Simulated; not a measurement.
# Transmission past a defect: armchair SiC nanoribbon (N = 3, H edges), vacancy of one edge or surface Si

Wanted: the relaxed defect and the transmission past it, beside the channels of the perfect wire.

Calculated with an electronic-structure code; DFT PBE, plane waves, PAW; relaxation of a wire's period, in the first sound run; inputs show where later runs differ.

Most raw output is cut from this account.

### 1. Starting point

The cell holds 10 atoms: 3 Si, 3 C and 4 H. Cell: a = 12.560 Å, b = 7.000 Å, c = 5.370 Å, α = 90.0°, β = 90.0°, γ = 90.0°. Vacuum lies along a and b. The structure's axis is c.

### 2. The relaxed wire

Band widths follow the bond lengths, so the wire is relaxed first. The atoms and the third cell vector are free; the box across stays fixed as vacuum. A Fermi-Dirac smearing is set since the result may be a metal. The pressure printed is a third of the stress's trace over the whole box, vacuum included; only the stress along the axis is relaxed.

The input, input.yaml:

```yaml
crystal:
  lattice:
    - [12.56, 0.0, 0.0]
    - [0.0, 7.0, 0.0]
    - [0.0, 0.0, 5.37]
  atoms:
    - { symbol: Si, position: [0.376572936, 0.5, 0.0] }
    - { symbol: Si, position: [0.623417756, 0.5, 0.0] }
    - { symbol: C, position: [0.376572936, 0.5, 0.333333333] }
    - { symbol: C, position: [0.623417756, 0.5, 0.333333333] }
    - { symbol: H, position: [0.302795294, 0.5, 0.432960894] }
    - { symbol: H, position: [0.697195398, 0.5, 0.432960894] }
    - { symbol: Si, position: [0.499995346, 0.5, 0.5] }
    - { symbol: C, position: [0.499995346, 0.5, 0.833333333] }
    - { symbol: H, position: [0.27866242, 0.5, 0.867783985] }
    - { symbol: H, position: [0.721328272, 0.5, 0.867783985] }
kpoints:
  mp_grid: { grid: [1, 1, 15] }
scf:
  occupations: { method: fermi_dirac, width: 0.05 }
hamiltonian:
  xc: pbe
relax:
  cell: { fix: [a, b, alpha, beta, gamma] }
  max_steps: 60
```

The run is started by

```
dft run input.yaml --threads 4 --pin off --max-ram 16384MiB --backend cpu --events-out ev --progress --plain --runs-dir out
```

Wall time 11 s (4 threads of Arm Neoverse V2, shared host); peak memory 0.67 GiB; 40 s of CPU time.

Step by step:

```csv
step,energy less that of the first step (eV),largest force component (eV/Å),pressure (GPa),volume (Å³)
1,0.0000,1.9068,0.20,472.13
2,-0.1730,0.7861,0.04,476.41
3,-0.2039,0.0735,0.11,478.33
4,-0.2044,0.0143,0.07,478.40
5,-0.2044,0.0090,0.07,478.47
6*,-0.2067,0.0098,0.07,478.47
```

Relaxation steps marked * repeat the geometry before them on a plane-wave basis chosen anew for their cell, so energy and pressure can jump there.

Forces are held to the 4 operations that the run works with; a distortion that breaks them can't arise in this run.

```csv
cell as run,before,after,change
c (Å),5.370,5.442,+1.3 %
```

The atoms that moved most (Å, along periodic axes as changes of fractional coordinates times the final cell, across vacuum about the mean position):

```csv
atom,dx,dy,dz,length
Si2,-0.052,0.000,0.046,0.069
Si1,0.052,0.000,0.046,0.069
H6,0.007,0.000,-0.052,0.053
H5,-0.007,0.000,-0.052,0.053
H9,-0.018,0.000,0.033,0.037
H10,0.018,0.000,0.033,0.037
C3,0.031,0.000,-0.020,0.037
C4,-0.031,0.000,-0.020,0.037
```

The relaxed structure:

```cif
data_structure
_symmetry_space_group_name_H-M 'P 1'
_symmetry_Int_Tables_number 1
_cell_length_a 12.5600
_cell_length_b 7.0000
_cell_length_c 5.4421
_cell_angle_alpha 90.000
_cell_angle_beta 90.000
_cell_angle_gamma 90.000
_cell_volume 478.47
loop_
_atom_site_label
_atom_site_type_symbol
_atom_site_fract_x
_atom_site_fract_y
_atom_site_fract_z
_atom_site_occupancy
Si1 Si 0.38075 0.50000 0.00837 1
Si2 Si 0.61925 0.50000 0.00837 1
C3 C 0.37902 0.50000 0.32957 1
C4 C 0.62097 0.50000 0.32957 1
H5 H 0.30221 0.50000 0.42335 1
H6 H 0.69778 0.50000 0.42335 1
Si7 Si 0.50000 0.50000 0.49989 1
C8 C 0.50000 0.50000 0.83132 1
H9 H 0.27727 0.50000 0.87384 1
H10 H 0.72272 0.50000 0.87384 1
```

Numbers from this step:

```yaml
cell_length_along_the_wire: 5.442 Å
```

The cell's length comes to 5.442 Å with spin left out.

### 3. Bands of the perfect wire

This step: DFT PBE, plane waves, PAW; channels and complex bands of a perfect wire.

At the relaxed period the Bloch states of the perfect wire are found at each energy: those that move forward count the open channels, and those that decay describe how a disturbance dies away inside the wire itself. An energy step of 0.035 eV is under the 0.039 eV that the program asks for its thermal average at 300 K.

The input, input.yaml:

```yaml
crystal:
  lattice:
    - [12.56, 0.0, 0.0]
    - [0.0, 7.0, 0.0]
    - [0.0, 0.0, 5.4421406573]
  atoms:
    - { symbol: Si, position: [0.380745627, 0.5, 0.008372584] }
    - { symbol: Si, position: [0.619245065, 0.5, 0.008372584] }
    - { symbol: C, position: [0.379022721, 0.5, 0.329568034] }
    - { symbol: C, position: [0.620967971, 0.5, 0.329568034] }
    - { symbol: H, position: [0.302205854, 0.5, 0.423350001] }
    - { symbol: H, position: [0.697784838, 0.5, 0.423350001] }
    - { symbol: Si, position: [0.499995346, 0.5, 0.499894246] }
    - { symbol: C, position: [0.499995346, 0.5, 0.831324681] }
    - { symbol: H, position: [0.277266053, 0.5, 0.873844797] }
    - { symbol: H, position: [0.722724639, 0.5, 0.873844797] }
kpoints:
  mp_grid: { grid: [1, 1, 15] }
scf:
  occupations: { method: fermi_dirac, width: 0.05 }
hamiltonian:
  xc: pbe
output:
  transmission:
    e_range: [-1.26, 1.26]
    de: 0.035
    kmesh: [1, 1]
    reduced_basis: true
    leads: [[0, 0]]
basis:
  ecutwfc: "350 eV"
```

Wall time 74 s (4 threads); peak memory 0.91 GiB.

This step gave:

```
channels at the energy nearest the Fermi level, one spin        : 0
slowest decay in the lead at the energy nearest the Fermi level : 0.2093 Å⁻¹
band gap on the path through both edges                         : 2.397 eV
```

The open channels of the lead, one spin by energy, zero at the Fermi level:

energy (eV), open channels of the lead, one spin and a bar:
```
    -1.26       1.00 ##############################
    -1.19       0.00 
    -1.12       0.00 
    -1.05       0.00 
    -0.98       0.00 
    -0.91       0.00 
    -0.84       0.00 
    -0.77       0.00 
    -0.70       0.00 
    -0.63       0.00 
    -0.59       0.00 
    -0.53       0.00 
    -0.46       0.00 
    -0.39       0.00 
    -0.32       0.00 
    -0.24       0.00 
    -0.17       0.00 
    -0.10       0.00 
    -0.04       0.00 
     0.00       0.00 
     0.04       0.00 
     0.10       0.00 
     0.17       0.00 
     0.24       0.00 
     0.32       0.00 
     0.39       0.00 
     0.46       0.00 
     0.53       0.00 
     0.59       0.00 
     0.63       0.00 
     0.70       0.00 
     0.77       0.00 
     0.84       0.00 
     0.91       0.00 
     0.98       0.00 
     1.05       0.00 
     1.12       0.00 
     1.19       0.00 
     1.26       1.00 ##############################
```

The slowest values at each energy, most degenerate partners merged, listed up to 1.5 1/Å. The Im kz of the slowest decaying states by energy, zero at the Fermi level:

```csv
energy (eV),decay 1 (Å⁻¹),decay 2 (Å⁻¹),decay 3 (Å⁻¹),decay 4 (Å⁻¹)
-1.26,0.383,0.393,0.407,0.552
-1.16,0.0614,0.394,0.404,0.409
-1.05,0.105,0.395,0.411,0.420
-0.94,0.133,0.396,0.413,0.432
-0.84,0.153,0.397,0.414,0.440
-0.77,0.164,0.397,0.414,0.443
-0.67,0.177,0.397,0.415,0.447
-0.56,0.187,0.396,0.415,0.448
-0.46,0.195,0.396,0.415,0.448
-0.35,0.201,0.395,0.414,0.446
-0.24,0.206,0.394,0.414,0.442
-0.14,0.208,0.392,0.412,0.437
-0.04,0.209,0.390,0.411,0.431
0.00,0.209,0.390,0.410,0.428
0.04,0.209,0.389,0.410,0.425
0.14,0.208,0.387,0.408,0.417
0.24,0.204,0.384,0.406,0.406
0.35,0.200,0.381,0.395,0.403
0.46,0.193,0.378,0.381,0.400
0.56,0.185,0.366,0.375,0.396
0.67,0.174,0.349,0.371,0.393
0.77,0.160,0.330,0.367,0.388
0.84,0.149,0.315,0.364,0.385
0.94,0.129,0.290,0.359,0.381
1.05,0.101,0.261,0.354,0.375
1.16,0.0551,0.226,0.348,0.369
1.26,0.181,0.342,0.363,0.552
```

By hand: a barrier of this wire, of length L, would pass T ∝ exp(−2κL) at this energy; with κ = 0.209 Å⁻¹ one decade takes ln 10 / (2κ) = 5.50 Å.

At the computed energy nearest the Fermi level there are 0 channels a spin; the gap is 2.40 eV.

### 4. Relaxation of the scattering region

This step: DFT PBE, plane waves, PAW; relaxation of a junction in a wire, ends held.

System of this step: armchair SiC nanoribbon (N = 3, H edges), vacancy of one edge or surface Si. The cell holds 68 atoms: 20 Si, 21 C and 27 H. Its edges and angles: a = 12.560 Å, b = 7.000 Å, c = 38.095 Å, α = 90.0°, β = 90.0°, γ = 90.0°. Regions: held atoms, 40 atoms (12 Si, 12 C and 16 H); free atoms, 28 atoms (8 Si, 9 C and 11 H). Vacuum lies along a and b. The structure's axis is c.

28 atoms at the defect are free to relax, while 40 stay where the perfect wire has them, so that the ends still repeat as a lead. The cutoff is set under the files' recommended one to save time.

The input, input.yaml:

```yaml
crystal:
  lattice:
    - [12.56, 0.0, 0.0]
    - [0.0, 7.0, 0.0]
    - [0.0, 0.0, 38.094984601]
  atoms:
    - { symbol: Si, position: [0.380745627, 0.5, 0.001196083] }
    - { symbol: Si, position: [0.619245065, 0.5, 0.001196083] }
    - { symbol: C, position: [0.379022721, 0.5, 0.047081148] }
    - { symbol: C, position: [0.620967971, 0.5, 0.047081148] }
    - { symbol: H, position: [0.302205854, 0.5, 0.060478572] }
    - { symbol: H, position: [0.697784838, 0.5, 0.060478572] }
    - { symbol: Si, position: [0.499995346, 0.5, 0.071413464] }
    - { symbol: C, position: [0.499995346, 0.5, 0.118760669] }
[... 56 atom lines left out ...]
    - { symbol: Si, position: [0.499995346, 0.5, 0.928556321] }
    - { symbol: C, position: [0.499995346, 0.5, 0.975903526] }
    - { symbol: H, position: [0.277266053, 0.5, 0.981977828] }
    - { symbol: H, position: [0.722724639, 0.5, 0.981977828] }
magnetization:
  spin_polarized: true
kpoints:
  mp_grid: { grid: [1, 1, 1] }
scf:
  occupations: { method: fermi_dirac, width: 0.1 }
hamiltonian:
  xc: pbe
relax:
  constraints:
    - { sites: [0, 1, 2, 3, 4, 5, 6, 7, 8, 9, 10, 11, 12, 13, 14, 15, 16, 17, 18, 19, 48, 49, 50, 51, 52, 53, 54, 55, 56, 57, 58, 59, 60, 61, 62, 63, 64, 65, 66, 67] }
  f_tol: 0.06
  max_steps: 35
basis:
  ecutwfc: "350 eV"
```

Elapsed: 5 min, on 4 threads; peak memory 2.9 GiB.

Step by step:

```csv
step,energy less that of the first step (eV),largest force component (eV/Å)
1,0.0000,1.4991
2,-0.2294,0.8553
3,-0.3726,0.4133
4,-0.4514,0.3752
5,-0.5488,0.3724
6,-0.7127,0.8666
7,-0.9892,1.3085
8,-1.1951,1.6344
9,-1.8388,2.5217
10,-2.8117,3.1949
11,-3.7710,1.4265
12,-3.8596,3.2303
13,-4.0845,0.3377
14,-4.0977,0.0946
15,-4.1001,0.0336
```

The atoms that moved most (Å):

```csv
atom,dx,dy,dz,length
H33,0.905,0.017,-1.800,2.015
C31,1.004,-0.042,-1.243,1.599
Si35,0.466,-0.001,-0.500,0.683
C32,0.634,-0.016,-0.144,0.650
H34,0.585,-0.027,-0.069,0.590
Si30,0.555,-0.014,-0.145,0.574
H29,0.417,-0.022,-0.341,0.539
C36,0.094,0.002,-0.463,0.472
```

Numbers from this step:

```
energy at zero smearing : -18392.6348 eV
total moment            : 0.7996 μB
absolute moment         : 0.9706 μB
```

The largest force component on a free atom ends at 0.034 eV/Å, under the limit of 0.06.  5 atoms of the wire itself, hydrogen apart, moved by over 0.45 Å, up to 1.60 Å.

### 5. Transmission

This step: DFT PBE, plane waves, PAW; transmission of a junction in a wire.

The cell is now read as a scatterer between two semi-infinite leads, named by two sites one period apart. The scattering states in its self-consistent potential are matched to the leads' states at each energy. One point across is taken, as for a wire in vacuum.

The input, input.yaml:

```yaml
crystal:
  lattice:
    - [12.56, 0.0, 0.0]
    - [0.0, 7.0, 0.0]
    - [0.0, 0.0, 38.094984601]
  atoms:
    - { symbol: Si, position: [0.380745627, 0.5, 0.001196083] }
    - { symbol: Si, position: [0.619245065, 0.5, 0.001196083] }
    - { symbol: C, position: [0.379022721, 0.5, 0.047081148] }
    - { symbol: C, position: [0.620967971, 0.5, 0.047081148] }
    - { symbol: H, position: [0.302205854, 0.5, 0.060478572] }
    - { symbol: H, position: [0.697784838, 0.5, 0.060478572] }
    - { symbol: Si, position: [0.499995346, 0.5, 0.071413464] }
    - { symbol: C, position: [0.499995346, 0.5, 0.118760669] }
[... 56 atom lines left out ...]
    - { symbol: Si, position: [0.499995346, 0.5, 0.928556321] }
    - { symbol: C, position: [0.499995346, 0.5, 0.975903526] }
    - { symbol: H, position: [0.277266053, 0.5, 0.981977828] }
    - { symbol: H, position: [0.722724639, 0.5, 0.981977828] }
magnetization:
  spin_polarized: true
kpoints:
  mp_grid: { grid: [1, 1, 3] }
scf:
  occupations: { method: fermi_dirac, width: 0.05 }
hamiltonian:
  xc: pbe
output:
  transmission:
    e_range: [-1.26, 1.26]
    de: 0.035
    kmesh: [1, 1]
    reduced_basis: true
    leads: [[58, 0]]
  dos: { projected: true, e_range: [-4, 3] }
  write_potential: true
  write_density: true
  volumetric_format: npy
  elf: true
basis:
  ecutwfc: "350 eV"
```

The job ended after 7.6 min (4 threads; peak memory 6.4 GiB; 24 min of CPU time).

Numbers from this step:

```yaml
energy_at_zero_smearing: -18392.6493 eV
total_moment: 0.9910 μB
absolute_moment: 1.200 μB
transmission_at_the_energy_nearest_the_fermi_level_spin_up: 0
transmission_at_the_energy_nearest_the_fermi_level_spin_down: 0
channels_at_the_energy_nearest_the_fermi_level_spin_up: 0
channels_at_the_energy_nearest_the_fermi_level_spin_down: 0
step_of_the_lead_s_hamiltonian: 30.3 meV
```

The transmission by energy, zero at the Fermi level:

```csv
energy (eV),spin up,spin down
-1.26,0.00359,0.0710
-1.19,0,0
-1.08,0,0
-1.01,0,0
-0.91,0,0
-0.84,0,0
-0.73,0,0
-0.67,0,0
-0.56,0,0
-0.49,0,0
-0.39,0,0
-0.32,0,0
-0.21,0,0
-0.14,0,0
-0.04,0,0
0.00,0,0
0.04,0,0
0.14,0,0
0.21,0,0
0.32,0,0
0.39,0,0
0.49,0,0
0.56,0,0
0.67,0,0
0.73,0,0
0.84,0,0
0.91,0,0
1.01,0,0
1.08,0,0
1.19,0,0
1.26,0.872,0.752
```

The open channels of the lead by energy, zero at the Fermi level:

```csv
energy (eV),spin up,spin down
-1.190,0,0
-1.085,0,0
-1.015,0,0
-0.910,0,0
-0.805,0,0
-0.700,0,0
-0.595,0,0
-0.490,0,0
-0.385,0,0
-0.315,0,0
-0.210,0,0
-0.105,0,0
0.000,0,0
0.105,0,0
0.210,0,0
0.315,0,0
0.385,0,0
0.490,0,0
0.595,0,0
0.700,0,0
0.805,0,0
0.910,0,0
1.015,0,0
1.085,0,0
1.190,0,0
```

Projected DOS an atom over height of the atomic layer and energy from the Fermi level.  broadened by a Gaussian of 0.15 eV, since few k-points sample the long cell.

Values in states/eV, 12 rows by 16 columns, each cell a mean:
```
0.33 0.08 0.31 0.09 0.27 0.25 0.10 0.04 0.07 0.11 0.01 0.23 0.26 0.09 0.34 0.08
0.01 0.01 0.01 0.01 0.01 0.02 0.01 0.00 0.01 0.01 0.00 0.01 0.01 0.01 0.01 0.01
0.00 0.00 0.00 0.01 0.03 0.04 0.23 0.11 0.09 0.02 0.00 0.02 0.00 0.00 0.00 0.00
0.00 0.00 0.00 0.01 0.03 0.02 0.24 0.10 0.09 0.02 0.00 0.02 0.00 0.00 0.00 0.00
0.00 0.00 0.00 0.00 0.01 0.01 0.10 0.04 0.04 0.01 0.00 0.01 0.00 0.00 0.00 0.00
0.06 0.03 0.04 0.02 0.03 0.01 0.04 0.11 0.02 0.03 0.06 0.04 0.06 0.04 0.06 0.04
0.60 0.11 0.64 0.10 0.88 0.08 0.26 0.76 0.13 0.31 0.50 0.15 0.56 0.10 0.56 0.09
0.74 0.07 0.71 0.09 0.41 0.13 0.11 0.36 0.13 0.04 0.12 0.15 0.76 0.08 0.77 0.08
0.13 0.09 0.12 0.10 0.17 0.18 0.05 0.12 0.16 0.01 0.08 0.26 0.13 0.08 0.13 0.08
0.10 0.06 0.11 0.06 0.19 0.20 0.38 0.40 0.21 0.07 0.04 0.13 0.09 0.07 0.09 0.07
0.55 0.38 0.57 0.42 0.51 0.16 0.34 0.40 0.56 0.54 0.32 0.61 0.65 0.35 0.55 0.37
0.96 0.57 0.96 0.57 0.75 0.33 0.61 0.60 0.53 0.37 0.29 0.66 0.86 0.58 0.93 0.56
```
Columns: height of the atomic layer (Å) from 0.0456 to 37.3 (not evenly spaced); rows upwards: energy from the Fermi level (eV) from -3.98 to 1.47.

(Continued in part 2 of 2.)

[Logs are printed without paths, hosts, clocks, repeated set-up lines and the standing remarks that a program may print on its own settings, such as how far it seeks lower states.]

[Hosts, paths, dates, database ids (printed as entryN), source tags and the programs' standing remarks are cut or masked in the printed files.]
